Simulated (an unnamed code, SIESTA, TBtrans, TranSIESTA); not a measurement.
# 3 layers of Pd in Al(100), on the host's in-plane sites: electron transport, part 3 of 4

Aim: how much does the transmission of 3 layers of Pd in Al(100), on the host's in-plane sites hang on the level of theory? The current runs along the third cell vector; the first and last atoms are layers of the leads.

SIESTA 5.4.2, TranSIESTA 5.4.2, TBtrans 5.4.2 and the unnamed code; PBE, numerical atomic orbitals (DZP), PseudoDojo norm-conserving files converted to PSML; other levels are named step by step (the session's first sound run).

So far, transmission at the Fermi level: step 4 (transmission at zero bias, case PBE, DZP) 0.394; step 5 (unnamed code, PBE, case plane waves) 0.420. Also open channels of the lead: step 4 1.68.

In doubt: a PseudoDojo file used here is known to give poor structures and forces, which bears on pressures, cells, forces and phonons.

### Step 6. The junction at zero bias, case two zetas on s and p semicore shells

This step: PBE, numerical atomic orbitals (DZP), PseudoDojo norm-conserving files converted to PSML; open system by non-equilibrium Green functions (TranSIESTA 5.4.2).

Changed here: two zetas on s and p semicore shells. A second zeta on the semicore shells lowers the energy and can shift d bands. The electrode was run again at this level first.

DEV.fdf reads:

```
SystemLabel DEV
NumberOfAtoms 16
NumberOfSpecies 2
%block ChemicalSpeciesLabel
  1 13 Al
  2 46 Pd
%endblock ChemicalSpeciesLabel
LatticeConstant 1.0 Ang
%block LatticeVectors
  2.856711 0.000000 0.000000
  0.000000 2.856711 0.000000
  0.000000 0.000000 31.881047
%endblock LatticeVectors
AtomicCoordinatesFormat Ang
%block AtomicCoordinatesAndAtomicSpecies
  0.000000 0.000000 1.010000 1
  1.428356 1.428356 3.030000 1
  0.000000 0.000000 5.050000 1
  1.428356 1.428356 7.070000 1
  0.000000 0.000000 9.090000 1
  1.428356 1.428356 11.110000 1
  0.000000 0.000000 13.056841 2
  1.428356 1.428356 14.930523 2
  0.000000 0.000000 16.804206 2
  1.428356 1.428356 18.751047 1
  0.000000 0.000000 20.771047 1
  1.428356 1.428356 22.791047 1
  0.000000 0.000000 24.811047 1
  1.428356 1.428356 26.831047 1
  0.000000 0.000000 28.851047 1
  1.428356 1.428356 30.871047 1
%endblock AtomicCoordinatesAndAtomicSpecies
XC.Functional GGA
XC.Authors PBE
PAO.BasisSize DZP
PAO.EnergyShift 0.01 Ry
PAO.SplitNorm 0.15
Mesh.Cutoff 300 Ry
ElectronicTemperature 300 K
Spin non-polarized
MaxSCFIterations 200
SCF.MustConverge true
SCF.DM.Tolerance 0.002
SCF.H.Tolerance 0.03 eV
TS.SCF.DM.Tolerance 0.0001
TS.SCF.H.Tolerance 2.205e-04 Ry
SCF.Mixer.Method Pulay
SCF.Mixer.Weight 0.05
SCF.Mixer.History 10
WriteMullikenPop 1
%block PAO.Basis
Pd 4
  n=4 0 2
    0.0 0.0
  n=5 0 2 P 1
    0.0 0.0
  n=4 1 2
    0.0 0.0
  n=4 2 2
    0.0 0.0
%endblock PAO.Basis
%block kgrid.MonkhorstPack
  10 0 0 0.0
  0 10 0 0.0
  0 0 2 0.0
%endblock kgrid.MonkhorstPack
%block TS.Elecs
  Left
  Right
%endblock TS.Elecs
%block TS.Elec.Left
  HS ELEC.TSHS
  DM-init bulk
  chemical-potential Left
  semi-inf-direction -A3
  electrode-position 1
  bulk true
  Eta 0.0001 eV
  Out-of-core true
  tbt.Out-of-core false
%endblock TS.Elec.Left
%block TS.Elec.Right
  HS ELEC.TSHS
  DM-init bulk
  chemical-potential Right
  semi-inf-direction +A3
  electrode-position end -1
  bulk true
  Eta 0.0001 eV
  Out-of-core true
  tbt.Out-of-core false
%endblock TS.Elec.Right
%block TS.ChemPots
  Left
  Right
%endblock TS.ChemPots
%block TS.ChemPot.Left
  mu V/2
  contour.eq
    begin
      C-Left
      T-Left
    end
%endblock TS.ChemPot.Left
%block TS.Contour.C-Left
  part circle
  from -110.0 eV + V/2 to -10 kT + V/2
  points 40
  method g-legendre
%endblock TS.Contour.C-Left
%block TS.Contour.T-Left
  part tail
  from prev to inf
  points 10
  method g-fermi
%endblock TS.Contour.T-Left
%block TS.ChemPot.Right
  mu -V/2
  contour.eq
    begin
      C-Right
      T-Right
    end
%endblock TS.ChemPot.Right
%block TS.Contour.C-Right
  part circle
  from -110.0 eV - V/2 to -10 kT - V/2
  points 40
  method g-legendre
%endblock TS.Contour.C-Right
%block TS.Contour.T-Right
  part tail
  from prev to inf
  points 10
  method g-fermi
%endblock TS.Contour.T-Right
TS.Elecs.Neglect.Principal true
TS.Contours.Eq.Pole 2.5 eV
%block TS.Contours.nEq
  neq
%endblock TS.Contours.nEq
%block TS.Contour.nEq.neq
  part line
  from -|V|/2 - 5 kT to |V|/2 + 5 kT
  delta 0.02 eV
  method mid-rule
%endblock TS.Contour.nEq.neq
Diag.ParallelOverK true
SaveElectrostaticPotential true
DM.UseSaveDM true
SolutionMethod transiesta
TS.Voltage 0 eV
TS.SCF.dQ.Converge false
TS.Contours.nEq.Eta 0.005 eV
```

Launch:

```bash
$ OMP_NUM_THREADS=1 mpirun -n 8 siesta DEV.fdf > semicore.scf0.out
```

The program printed:

```text
[...]
initatomlists: Number of atoms, orbitals, and projectors:     16   238   288
siesta: k-grid: Number of k-points = 116
ts: Voltage                                         =    0.0000 Volts
Attempting to read DM, EDM from TSDE file... Failed...
Attempting to read DM from file... Failed...
InitMesh: MESH = 30 x 30 x 360 = 324000
[...]
iscf     Eharris(eV)        E_KS(eV)     FreeEng(eV)     dDmax    Ef(eV) dHmax(eV)
[...]
ts-scf:   22   -12135.998516   -12135.985582   -12135.985582  0.000186 -4.846879  0.016621
[...]
ts-scf:   24   -12135.967564   -12135.975281   -12135.975281  0.000229 -4.846879  0.013603
ts-q:    67.868    10.804     1.144    10.804     1.181 -0.230E-02
ts-scf:   25   -12135.983495   -12135.979369   -12135.979369  0.000071 -4.846879  0.001912
[...]
SCF Convergence by DM+H criterion
max |DM_out - DM_in|         :     0.0000707186
max |H_out - H_in|      (eV) :     0.0019118248
     Q(TS) - Q(dev)          :    -0.0022957996
SCF cycle converged after 25 iterations
Total charge                  [Q]  :     92.99770
Excess charge                [dQ]  : -2.29580E-03
siesta:         Total =  -11878.640952
siesta:         Fermi =      -4.846879
Job completed
```

The open region is not held to a fixed charge; it ends 0.0023 electron under neutrality, which is small. The largest force on an atom between the electrode layers and over 3 Å from them is 1.8 eV/Å, so this geometry lies well off its minimum at this level.

### Step 7. Transmission at zero bias, case two zetas on s and p semicore shells

This step: PBE, numerical atomic orbitals (DZP), PseudoDojo norm-conserving files converted to PSML; open system by non-equilibrium Green functions (TBtrans 5.4.2).

TBT.fdf reads:

```
TS.Voltage 0 eV
%block TBT.k
  18 0 0 0.0
  0 18 0 0.0
  0 0 1 0.0
%endblock TBT.k
%block TBT.Contour.line
  from -1.02 eV to 1.02 eV
  delta 0.04 eV
  method mid-rule
%endblock TBT.Contour.line
TBT.T.Bulk true
TBT.DOS.Gf true
TBT.T.Eig 0
TBT.Elecs.Eta 0.0001 eV
%include DEV.fdf
```

Launch:

```bash
$ OMP_NUM_THREADS=1 mpirun -n 8 tbtrans TBT.fdf > semicore.tbt0.out
```

The program printed:

```text
[set-up: chosen lines alone; mixer, timer, moment and ruler lines and repeats of a warning are left out throughout]
                           *  WELCOME TO TBtrans  *
reinit: Reading from file TBT.fdf
reinit: System Label: DEV
tbt: Number of transport k-points = 164
tbt: Electronic temperature (reference)             =  300.0000 K
tbt: No applied bias
tbt:           >> Electrodes <<
tbt: >> Left
tbt:   Chemical shift                               =    0.000000 eV
tbt:   Electronic temperature                       =  300.000000 K
[...]
tbt:   Electronic temperature                       =  300.000000 K
tbt:   Electrode self-energy imaginary Eta          =  0.1000E-03 eV
ts:              >> TBtrans contour <<
 Left principal cell is perfect!
 Right principal cell is perfect!
Region (8): [A]-device
  [ 5 -- 12 ]
  [ 1 -- 4 ]
  [ 5 -- 8 ]
  [ 13 -- 16 ]
  [ 9 -- 12 ]
Region (2): [TRI] device region
tbt: Estimated file size of DEV.TBT.nc: 7.699 MB
[...]
Currents (ensure entire Fermi function window):
Left -> Right, V [V] / I [A]:  0.00000     V /  0.00000     A
Left -> Right, V [V] / P [W]:  0.00000     V /  0.00000     W
```

One spin. The transmission by energy, zero at the Fermi level:

| energy (eV) | transmission |
| --- | --- |
| -1.000 | 0.692 |
| -0.920 | 0.634 |
| -0.800 | 0.574 |
| -0.720 | 0.486 |
| -0.640 | 0.458 |
| -0.600 | 0.450 |
| -0.520 | 0.347 |
| -0.440 | 0.352 |
| -0.320 | 0.315 |
| -0.240 | 0.316 |
| -0.160 | 0.323 |
| -0.040 | 0.370 |
| 0.000 | 0.398 |
| 0.040 | 0.390 |
| 0.120 | 0.414 |
| 0.160 | 0.409 |
| 0.240 | 0.392 |
| 0.320 | 0.400 |
| 0.440 | 0.425 |
| 0.520 | 0.453 |
| 0.600 | 0.463 |
| 0.720 | 0.495 |
| 0.800 | 0.470 |
| 0.920 | 0.488 |
| 1.000 | 0.528 |

The conductance is 0.385 G0, 1.3 % over that of the case PBE, DZP. Per area that is a resistance of 0.00273 Ω µm², or 2.11 fΩ m² once the contact resistance of the lead's 1.684 channels (thermal mean) is taken off.

### Step 8. The junction at zero bias

This step: PBE, numerical atomic orbitals (TZP), PseudoDojo norm-conserving files converted to PSML; open system by non-equilibrium Green functions (TranSIESTA 5.4.2).

Changed here: basis TZP, energy shift 0.002 Ry. A smaller basis is cheaper as a rule and a larger one more complete; the conductance shows what that is worth. The electrode was run again at this level first.

Edit DEV.fdf of step 6 so:

```diff
@@ -34,4 +34,4 @@
 XC.Authors PBE
-PAO.BasisSize DZP
-PAO.EnergyShift 0.01 Ry
+PAO.BasisSize TZP
+PAO.EnergyShift 0.002 Ry
 PAO.SplitNorm 0.15
@@ -50,13 +50,2 @@
 WriteMullikenPop 1
-%block PAO.Basis
-Pd 4
-  n=4 0 2
-    0.0 0.0
-  n=5 0 2 P 1
-    0.0 0.0
-  n=4 1 2
-    0.0 0.0
-  n=4 2 2
-    0.0 0.0
-%endblock PAO.Basis
 %block kgrid.MonkhorstPack
```

Launch:

```bash
$ OMP_NUM_THREADS=1 mpirun -n 8 siesta DEV.fdf > long.scf0.out
```

The program printed:

```text
[...]
initatomlists: Number of atoms, orbitals, and projectors:     16   296   288
siesta: k-grid: Number of k-points = 116
ts: Voltage                                         =    0.0000 Volts
Attempting to read DM, EDM from TSDE file... Failed...
Attempting to read DM from file... Failed...
InitMesh: MESH = 30 x 30 x 360 = 324000
[...]
iscf     Eharris(eV)        E_KS(eV)     FreeEng(eV)     dDmax    Ef(eV) dHmax(eV)
[...]
ts-scf:   14    60112.959203    60112.959205    60112.959205  0.000003 -6.284720  0.047204
ts-q:     0.000    11.019    -0.001    11.019    -0.003 -0.700E+02
ts-scf:   15    60112.959198    60112.959196    60112.959196  0.000001 -6.284720  0.044844
ts-q:     0.000    11.019    -0.001    11.019    -0.003 -0.700E+02
ts-scf:   16    60112.959190    60112.959188    60112.959188  0.000001 -6.284720  0.042601
ts-q:     0.000    11.019    -0.001    11.019    -0.003 -0.700E+02
ts-scf:   17    60112.959070    60112.959032    60112.959032  0.000012 -6.284720  0.000016
[...]
SCF Convergence by DM+H criterion
max |DM_out - DM_in|         :     0.0000118573
max |H_out - H_in|      (eV) :     0.0000158893
     Q(TS) - Q(dev)          :   -69.9844590501
SCF cycle converged after 17 iterations
Total charge                  [Q]  :     23.01554
Excess charge                [dQ]  : -6.99845E+01
siesta:         Total =   60373.215894
siesta:         Fermi =      -6.284720
Job completed
```

The run finished with changed settings (basis = "TZP" and shift = 0.002); it serves as a test.

The cycle met its tolerances with 70 electrons missing, so this case is not a sound solution and its transmission is not used. The charge balance is the check that shows it.

Side by side:

```csv
quantity,this run,sound run,difference
orbitals,296,226,70
excess charge of the open region (e),-70,-0.00263,-70.0
```

The two runs differ clearly in the excess charge of the open region: -70 e against -0.00263 e.

### Step 9. Transmission at zero bias

This step: PBE, numerical atomic orbitals (TZP), PseudoDojo norm-conserving files converted to PSML; open system by non-equilibrium Green functions (TBtrans 5.4.2).

TBT.fdf is that of step 7.

Launch:

```bash
$ OMP_NUM_THREADS=1 mpirun -n 8 tbtrans TBT.fdf > long.tbt0.out
```

The program printed:

```text
[set-up: chosen lines alone; mixer, timer, moment and ruler lines and repeats of a warning are left out throughout]
                           *  WELCOME TO TBtrans  *
reinit: Reading from file TBT.fdf
reinit: System Label: DEV
tbt: Number of transport k-points = 164
tbt: Electronic temperature (reference)             =  300.0000 K
tbt: No applied bias
tbt:           >> Electrodes <<
tbt: >> Left
tbt:   Chemical shift                               =    0.000000 eV
tbt:   Electronic temperature                       =  300.000000 K
tbt:   Electrode self-energy imaginary Eta          =  0.1000E-03 eV
tbt: >> Right
tbt:   Chemical shift                               =    0.000000 eV
tbt:   Electronic temperature                       =  300.000000 K
tbt:   Electrode self-energy imaginary Eta          =  0.1000E-03 eV
ts:              >> TBtrans contour <<
 Left principal cell is extending out with 256 elements:
    Atom 4 connects with atom 1
    Orbital 66 connects with orbital 15
    Hamiltonian value: |H(66,11711)|@R=2 =  0.751E-05 eV
    Overlap          :  S(66,11711)|@R=2 =  0.249E-08
 Right principal cell is extending out with 256 elements:
    Atom 1 connects with atom 4
    Orbital 15 connects with orbital 66
    Hamiltonian value: |H(15,22030)|@R=-2 =  0.751E-05 eV
    Overlap          :  S(15,22030)|@R=-2 =  0.249E-08
Region (8): [A]-device
  [ 5 -- 12 ]
  [ 1 -- 4 ]
  [ 5 -- 9 ]
  [ 13 -- 16 ]
  [ 9 -- 12 ]
Region (2): [TRI] device region
tbt: Estimated file size of DEV.TBT.nc: 9.551 MB
[...]
Currents (ensure entire Fermi function window):
Left -> Right, V [V] / I [A]:  0.00000     V /  0.00000     A
Left -> Right, V [V] / P [W]:  0.00000     V /  0.00000     W
```

The run finished with changed settings (basis = "TZP" and shift = 0.002); it serves as a test.

The cycle met its tolerances with 70 electrons missing, so this case is not a sound solution and its transmission is not used. The charge balance is the check that shows it.

The two runs compared:

| quantity | this run | sound run | difference |
| --- | --- | --- | --- |
| transmission at the Fermi level | 6.642e-5 | 0.39367 | -0.394 |
| open channels of the lead | 1.7063 | 1.6816 | 0.0246 |
| conductance (G₀) | 7.059e-5 | 0.38023 | -0.380 |
| conductance per area (S/m²) | 6.702e10 | 3.610e14 | -3.6e14 |

One result that differs is the transmission at the Fermi level, 6.6e-5 against 0.394.

### Step 10. Self-consistent junction, 0 V, case basis TZP

This step: PBE, numerical atomic orbitals (TZP), PseudoDojo norm-conserving files converted to PSML; open system by non-equilibrium Green functions (TranSIESTA 5.4.2).

Changed here: basis TZP. A smaller basis is cheaper as a rule and a larger one more complete; the conductance shows what that is worth. The electrode was run again at this level first.

Edit DEV.fdf of step 8 so:

```diff
@@ -35,3 +35,3 @@
 PAO.BasisSize TZP
-PAO.EnergyShift 0.002 Ry
+PAO.EnergyShift 0.01 Ry
 PAO.SplitNorm 0.15
```

Launch:

```bash
$ OMP_NUM_THREADS=1 mpirun -n 8 siesta DEV.fdf > tzp.scf0.out
```

The program printed:

```text
[...]
initatomlists: Number of atoms, orbitals, and projectors:     16   296   288
siesta: k-grid: Number of k-points = 116
ts: Voltage                                         =    0.0000 Volts
Attempting to read DM, EDM from TSDE file... Failed...
Attempting to read DM from file... Failed...
InitMesh: MESH = 30 x 30 x 360 = 324000
[...]
iscf     Eharris(eV)        E_KS(eV)     FreeEng(eV)     dDmax    Ef(eV) dHmax(eV)
[...]
ts-scf:   56   -12135.347565   -12135.347758   -12135.347758  0.000152 -4.856014  0.008614
[...]
ts-scf:   58   -12135.341474   -12135.343117   -12135.343117  0.000167 -4.856014  0.001954
ts-q:    67.823    10.741     1.196    10.741     1.238 -0.207E-02
ts-scf:   59   -12135.345115   -12135.344112   -12135.344112  0.000091 -4.856014  0.001186
[...]
SCF Convergence by DM+H criterion
max |DM_out - DM_in|         :     0.0000914608
max |H_out - H_in|      (eV) :     0.0011864635
     Q(TS) - Q(dev)          :    -0.0020693285
SCF cycle converged after 59 iterations
Total charge                  [Q]  :     92.99793
Excess charge                [dQ]  : -2.06933E-03
siesta:         Total =  -11878.495760
siesta:         Fermi =      -4.856014
Job completed
```

The open region is not held to a fixed charge; it ends 0.0021 electron under neutrality, which is small. The largest force on an atom between the electrode layers and over 3 Å from them is 1.8 eV/Å, so this geometry lies well off its minimum at this level.

### Step 11. Transmission at zero bias, case basis TZP

This step: PBE, numerical atomic orbitals (TZP), PseudoDojo norm-conserving files converted to PSML; open system by non-equilibrium Green functions (TBtrans 5.4.2).

TBT.fdf is that of step 9.

Launch:

```bash
$ OMP_NUM_THREADS=1 mpirun -n 8 tbtrans TBT.fdf > tzp.tbt0.out
```

The program printed:

```text
[set-up: chosen lines alone; mixer, timer, moment and ruler lines and repeats of a warning are left out throughout]
                           *  WELCOME TO TBtrans  *
reinit: Reading from file TBT.fdf
reinit: System Label: DEV
tbt: Number of transport k-points = 164
tbt: Electronic temperature (reference)             =  300.0000 K
tbt: No applied bias
tbt:           >> Electrodes <<
tbt: >> Left
tbt:   Chemical shift                               =    0.000000 eV
tbt:   Electronic temperature                       =  300.000000 K
[...]
tbt:   Electronic temperature                       =  300.000000 K
tbt:   Electrode self-energy imaginary Eta          =  0.1000E-03 eV
ts:              >> TBtrans contour <<
 Left principal cell is perfect!
 Right principal cell is perfect!
Region (8): [A]-device
  [ 5 -- 12 ]
  [ 1 -- 4 ]
  [ 5 -- 8 ]
  [ 13 -- 16 ]
  [ 9 -- 12 ]
Region (3): [TRI] device region
tbt: Estimated file size of DEV.TBT.nc: 9.550 MB
[...]
Currents (ensure entire Fermi function window):
Left -> Right, V [V] / I [A]:  0.00000     V /  0.00000     A
Left -> Right, V [V] / P [W]:  0.00000     V /  0.00000     W
```

One spin. Table of transmission by energy, zero at the Fermi level:

```
energy (eV)  transmission
     -1.000         0.690
     -0.920         0.632
     -0.880         0.619
     -0.800         0.572
     -0.720         0.476
     -0.640         0.464
     -0.600         0.436
     -0.520         0.351
     -0.440         0.357
     -0.360         0.312
     -0.320         0.295
     -0.240         0.312
     -0.160         0.328
     -0.120         0.343
     -0.040         0.374
      0.000         0.407
      0.040         0.391
      0.120         0.418
      0.160         0.407
      0.240         0.396
      0.320         0.397
      0.360         0.380
      0.440         0.427
      0.520         0.447
      0.600         0.464
      0.640         0.478
      0.720         0.488
      0.800         0.469
      0.880         0.475
      0.920         0.483
      1.000         0.525
```

The conductance is 0.390 G0, 2.5 % over that of the case PBE, DZP. Per area that is a resistance of 0.00270 Ω µm², or 2.08 fΩ m² once the contact resistance of the lead's 1.701 channels (thermal mean) is taken off.

### Step 12. Self-consistent junction, 0 V, case periodic cell

This step: PBE, numerical atomic orbitals (DZP), PseudoDojo norm-conserving files converted to PSML; periodic run of the junction (SIESTA 5.4.2).

Changed here: periodic cell. A periodic run needs no contour and no self-energies in its cycle; at zero bias it agrees with the open one where the leads screen well.

Edit DEV.fdf of step 10 so:

```diff
@@ -34,3 +34,3 @@
 XC.Authors PBE
-PAO.BasisSize TZP
+PAO.BasisSize DZP
 PAO.EnergyShift 0.01 Ry
@@ -42,6 +42,4 @@
 SCF.MustConverge true
-SCF.DM.Tolerance 0.002
-SCF.H.Tolerance 0.03 eV
-TS.SCF.DM.Tolerance 0.0001
-TS.SCF.H.Tolerance 2.205e-04 Ry
+SCF.DM.Tolerance 0.0001
+SCF.H.Tolerance 0.001 eV
 SCF.Mixer.Method Pulay
@@ -139,5 +137,3 @@
 DM.UseSaveDM true
-SolutionMethod transiesta
-TS.Voltage 0 eV
-TS.SCF.dQ.Converge false
-TS.Contours.nEq.Eta 0.005 eV
+SolutionMethod diagon
+TS.HS.Save true
```

Launch:

```bash
$ OMP_NUM_THREADS=1 mpirun -n 8 siesta DEV.fdf > periodic.scf0.out
```

The program printed:

```text
[...]
initatomlists: Number of atoms, orbitals, and projectors:     16   226   288
siesta: k-grid: Number of k-points = 116
Attempting to read DM from file... Failed...
InitMesh: MESH = 30 x 30 x 360 = 324000
[...]
iscf     Eharris(eV)        E_KS(eV)     FreeEng(eV)     dDmax    Ef(eV) dHmax(eV)
[...]
scf:   22   -11878.012149   -11878.012148   -11878.032080  0.000045 -4.774578  0.013695
   scf:   23   -11878.012103   -11878.012135   -11878.032075  0.000253 -4.774748  0.032561
   scf:   24   -11878.012150   -11878.012147   -11878.032084  0.000106 -4.774690  0.000660
   scf:   25   -11878.012145   -11878.012146   -11878.032084  0.000031 -4.774716  0.000736
[...]
SCF Convergence by DM+H criterion
max |DM_out - DM_in|         :     0.0000314945
max |H_out - H_in|      (eV) :     0.0007361582
SCF cycle converged after 25 iterations
siesta:         Total =  -11878.012146
siesta:         Fermi =      -4.774716
Job completed
```

Counted from each run's Fermi level, the end layer's on-site energies lie 0.025 eV from those of the bulk electrode, a small step on average. The largest force on an atom between the electrode layers is 1.8 eV/Å, so this geometry lies well off its minimum at this level.

(Continued in part 4 of 4.)

[Logs are printed without paths, hosts, clocks, repeated set-up lines and the standing remarks that a program may print on its own settings, such as how far it seeks lower states.]

[Hosts, paths, dates, database ids (printed as entryN), source tags and the programs' standing remarks are cut or masked in the printed files.]

[The hand estimate by Mott's formula is printed only where it lies within 25 % of the full integral.]
